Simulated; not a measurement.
**GeH/GeH (chair bilayer): band gap by G0W0 on PBEsol**

Wanted: the fundamental gap of GeH/GeH (chair bilayer) with a many-body correction, and what it costs.

Main program and level: unnamed code; PBEsol, then G0W0 on it, plane waves, PAW.

This is a report of a sequence of runs, with most program output left out.

## Step 1: Starting point

The cell holds 8 atoms: 4 Ge and 4 H. Its edges and angles: a = 3.998 Å, b = 3.998 Å, c = 40.000 Å, α = 90.0°, β = 90.0°, γ = 120.0°. Regions: layer 1 (GeH), 4 atoms (2 Ge and 2 H); layer 2 (GeH), 4 atoms (2 Ge and 2 H). Vacuum lies along c.

The structure was relaxed with PBEsol-D3(BJ). The runs that relaxed it are not among those shown. The Coulomb interaction is cut off across the vacuum.

## Step 2: The PBEsol band structure

The cheap functional maps the bands first; the places of the edges decide which points the dearer methods must see.

This step: DFT, PBEsol, plane waves, PAW; PAW set soft_1.

The input, input.yaml:

```yaml
crystal:
  lattice:
    - [3.998435107, 0.0, 0.0]
    - [-1.9992175535, 3.462746378, 0.0]
    - [0.0, 0.0, 40.0]
  atoms:
    - { symbol: Ge, position: [0.3333333333, 0.6666666667, 0.4520411675] }
    - { symbol: Ge, position: [0.6666666667, 0.3333333333, 0.4337475179] }
    - { symbol: H, position: [0.3333333333, 0.6666666667, 0.4906471677] }
    - { symbol: H, position: [0.6666666667, 0.3333333333, 0.3950850362] }
    - { symbol: Ge, position: [0.3333333333, 0.6666666667, 0.5662524821] }
    - { symbol: Ge, position: [0.6666666667, 0.3333333333, 0.5479588325] }
    - { symbol: H, position: [0.3333333333, 0.6666666667, 0.6049149638] }
    - { symbol: H, position: [0.6666666667, 0.3333333333, 0.5093528323] }
  periodic: [true, true, false]
kpoints:
  mp_grid: { grid: [6, 6, 1] }
  band_path:
    path:
      - [0, 0, 0]
      - [0.5, 0, 0]
      - [0.3333333333333, 0.3333333333333, 0]
      - [0, 0, 0]
    npoints: 10
hamiltonian:
  xc: pbesol
  pseudopotentials: { kind: paw, paw: { folder: soft_1 }, xc_functional: pbe }
scf:
  occupations: { method: fermi_dirac, width: 0.02 }
  n_extra_bands: 6
output:
  eigenvalues: true
  write_density: true
  write_potential: true
  elf: true
  volumetric_format: npy
```

Started as:

```
dft run input.yaml --threads 4 --pin off --max-ram 17510MiB --backend cpu --events-out ev --progress --plain --runs-dir out
```

Elapsed: 7.6 s, on 4 threads of Arm Neoverse V1, shared host; peak memory 0.93 GiB.

This step gave:

* filled bands: 30
* gap: 1.104 eV
* valence top at: Γ
* conduction bottom at: Γ
* least direct gap: 1.104 eV
* cell height: 40.00 Å
* thickness between outer atoms: 8.393 Å
* ionisation potential (top face): 4.823 eV
* electron affinity (top face): 3.719 eV

The gap is direct, at Γ.

Electronic bands along the path, in eV, zero at the top of the highest nominally filled band:

```csv
point,band 27,band 28,band 29,band 30,band 31,band 32,band 33,band 34
Γ,-0.09,-0.09,0.00,0.00,1.10,1.38,3.75,4.09
halfway,-2.58,-2.02,-1.05,-0.95,2.12,2.44,3.73,4.54
M,-3.02,-2.62,-1.69,-1.58,1.78,1.88,3.56,3.89
halfway,-3.18,-2.69,-2.57,-2.52,3.30,3.43,3.94,4.01
K,-3.54,-3.40,-2.75,-2.75,3.47,3.90,3.90,4.82
halfway,-2.61,-2.25,-1.77,-1.61,3.65,3.72,3.73,3.87
Γ,-0.09,-0.09,0.00,0.00,1.10,1.38,3.75,4.09
```

Electrostatic potential energy in the ca plane at fractional y = 0.333, with atoms of Ge and H within 0.2 Å of it. With pseudopotentials it is smooth inside the atoms' cores, unlike the true potential.

Ten even steps from '0' (-27 eV) to '9' (0 eV), each cell a mean:
```
99999999999999999999998655789999999765678999
99999999999999999999886100268999887400048999
99999999999999999995032011048998314001016899
99999999999999999995022011048998203001016899
99999999999999999998775000168999877300037999
99999999999999999999998644689999998754578999
99999999999999999999999887788999999988788999
99999999999999999999999988778999999998777899
99999999999999999999999988778999999998777899
99999999999999999999999888788999999988888899
```
Columns run along c (16.0 Å, from fractional 0.21 to 0.61 of the cell; values clipped at the 3rd and 97th percentile), rows up along a (4.0 Å). Atoms in or near the plane, at fractional coordinates: Ge at (0.43, 0.67), H at (0.40, 0.67), Ge at (0.55, 0.67), H at (0.51, 0.67).

Valence density in the ca plane at fractional y = 0.333, with atoms of Ge and H within 0.2 Å of it. It is the smooth field of the valence electrons, not physical close to the nuclei.

Ten steps, logarithmic in the rise over the least value, from '0' (0 e/Å³) to '9' (29 e/Å³), each cell a mean:
```
00000000000000000000000111110000000111110000
00000000000000000000111244210000111234311000
00000000000000000001332598410001232379721000
00000000000000000001332699510001232389731000
00000000000000000000112354210000111245321000
00000000000000000000001112110000000112110000
00000000000000000000000011110000000001110000
00000000000000000000000001110000000001110000
00000000000000000000000001110000000000110000
00000000000000000000000011110000000001110000
```
Columns run along c (16.0 Å, from fractional 0.21 to 0.61 of the cell), rows up along a (4.0 Å). Atoms in or near the plane, at fractional coordinates: Ge at (0.43, 0.67), H at (0.40, 0.67), Ge at (0.55, 0.67), H at (0.51, 0.67).

## Step 3: The quasiparticle correction

G0W0 replaces the xc potential by the self-energy, built once from these orbitals. Only a window of levels is corrected, while the sums run over the empty bands that the input names. This step takes PAW set soft_1 files.

This step: G0W0 on PBEsol, plane waves, PAW; PAW set soft_1.

input.yaml, the sections that differ from step 2:

```yaml
kpoints:
  mp_grid: { grid: [6, 6, 1] }
scf:
  occupations: { method: fixed }
  convergence: { dr2_threshold: 1.0e-10 }
gw:
  n_empty_bands: 512
  ecut_chi: 55.0
  qp_bands: [v2, c2]
  qp_kpoints: band_edges
  screening: { model: contour_deformation }
# crystal, hamiltonian: as in step 2
# output: removed
```

It took 5.3 min on 4 threads; peak memory 4.4 GiB.

This step gave:

```yaml
bands_summed: 542
plane_waves_in_the_screening_matrix: 559
q_points_in_the_mesh: 36
g0w0_gap_on_the_mesh: 2.094 eV
k_of_the_valence_top: 0, 0, 0
k_of_the_conduction_bottom: 0, 0, 0
starting_gap_on_the_mesh: 1.104 eV
z_at_the_valence_top: 0.7185
z_at_the_conduction_bottom: 0.7276
least_direct_g0w0_gap_on_the_computed_points: 2.094 eV
```

The gap on the mesh goes from 1.10 eV to 2.09 eV, a correction of +0.99 eV. Between the two edge states, bare exchange in place of the xc potential would open the gap by 5.16 eV, and correlation takes back 4.17 eV.

Limits: finite bands, cutoff and mesh; coarse mesh for a sheet; no spin-orbit coupling. v1 is the top filled band, c1 the lowest empty one. The levels before and after the correction (eV, zero at the valence-band top of each column):

```csv
,conduction bottom,valence top
Kohn-Sham,1.10,0.00
G0W0,2.09,0.00
```

```csv
,level,occupation,energy (eV)
Kohn-Sham,Γ v2-v1,2,0.000
Kohn-Sham,Γ c1,0,1.104
Kohn-Sham,Γ c2,0,1.381
G0W0,Γ v2-v1,2,0.000
G0W0,Γ c1,0,2.094
G0W0,Γ c2,0,2.245
```

The parts of the quasiparticle energy at the two band edges (eV; QP = start + Σx + Σc − Vxc):

```csv
run,edge,start,Σx,Σc,Vxc,Z,QP
G0W0,valence top,-4.82,-15.51,1.05,-14.21,0.72,-5.07
G0W0,conduction bottom,-3.72,-10.88,-3.12,-14.74,0.73,-2.98
```

## Step 4: Spin-orbit coupling

The many-body steps leave out spin-orbit coupling, so its effect is taken from a two-component run, with twice the bands.

This step: DFT, PBEsol with spin-orbit coupling, plane waves, PAW; PAW set soft_1.

Edit input.yaml of step 3 so:

```diff
@@ -17,13 +17,15 @@
   mp_grid: { grid: [6, 6, 1] }
+  band_path:
+    path: [[0.0, 0.0, 0.0], [0.5, 0.0, 0.0], [0.3333333333, 0.3333333333, 0.0]]
+    npoints: 1
 hamiltonian:
   xc: pbesol
-  pseudopotentials: { kind: paw, paw: { folder: soft_1 }, xc_functional: pbe }
+  pseudopotentials: { kind: paw_fr, paw: { folder: soft_1 }, xc_functional: pbe }
 scf:
-  occupations: { method: fixed }
-  convergence: { dr2_threshold: 1.0e-10 }
-gw:
-  n_empty_bands: 512
-  ecut_chi: 55.0
-  qp_bands: [v2, c2]
-  qp_kpoints: band_edges
-  screening: { model: contour_deformation }
+  occupations: { method: fermi_dirac, width: 0.02 }
+  n_extra_bands: 12
+magnetization:
+  noncollinear: true
+  spin_orbit: true
+output:
+  eigenvalues: true
```

Run time: 29 s. Hardware: 4 threads; peak memory 2.4 GiB.

Numbers from this step:

- gap: 1.008 eV
- valence top at: Γ
- conduction bottom at: Γ
- least direct gap: 1.008 eV
- cell height: 40.00 Å
- thickness between outer atoms: 8.393 Å
- ionisation potential (top face): 4.725 eV
- electron affinity (top face): 3.717 eV

The gap stands −0.10 eV against PBEsol.

With spin-orbit coupling the PBEsol gap goes from 1.104 eV to 1.008 eV, a change of −0.096 eV, read at the same corners and edge points and on the mesh. Added to the G0W0 gap, 2.094 eV, it gives 1.998 eV.

## Step 5: Outcome

| Item | Value |
| --- | --- |
| PBEsol gap | 1.10 eV, direct |
| G0W0 gap on the mesh | 2.09 eV, from k = Γ to k = Γ |
| with the spin-orbit change | 2.00 eV |
| GW settings | 6×6×1 mesh, 512 empty bands, screening to 55 eV, PAW set soft_1 files |
| known limits | not at the basis limit; coarse mesh for a sheet |

The correction moves the gap on the mesh from 1.10 eV to 2.09 eV (+0.99 eV): the valence edge shifts by −0.25 eV and the conduction edge by +0.74 eV on the run's own scale; in a sheet such absolute shifts are far from their band limit. Z is 0.72 and 0.73 at the edges, as usual for well-defined quasiparticles. The GW step took 5.3 min, about 42 times the 7.6 s of the PBEsol step. Bands and cutoff are finite, so the gap is not at the basis limit. The miss can reach some tenths of an eV and take either sign; the mesh is an error of its own. The mesh in the plane is coarse for a sheet; gap and any exciton binding can still move on denser ones.

[Paths, hosts, dates, memory and timing lines, banners, echoed tables and standing remarks are left out of the program output.]

[Logs are printed without paths, hosts, clocks, repeated set-up lines and the standing remarks that a program may print on its own settings, such as how far it seeks lower states.]

[Runs of the session that timed out or met a known fault of the program may be left out.]

[Cells called generated may have been cut or substituted from an entry of the Crystallography Open Database or the Materials Project.]

[Hosts, paths, dates, database ids (printed as entryN), source tags and the programs' standing remarks are cut or masked in the printed files.]
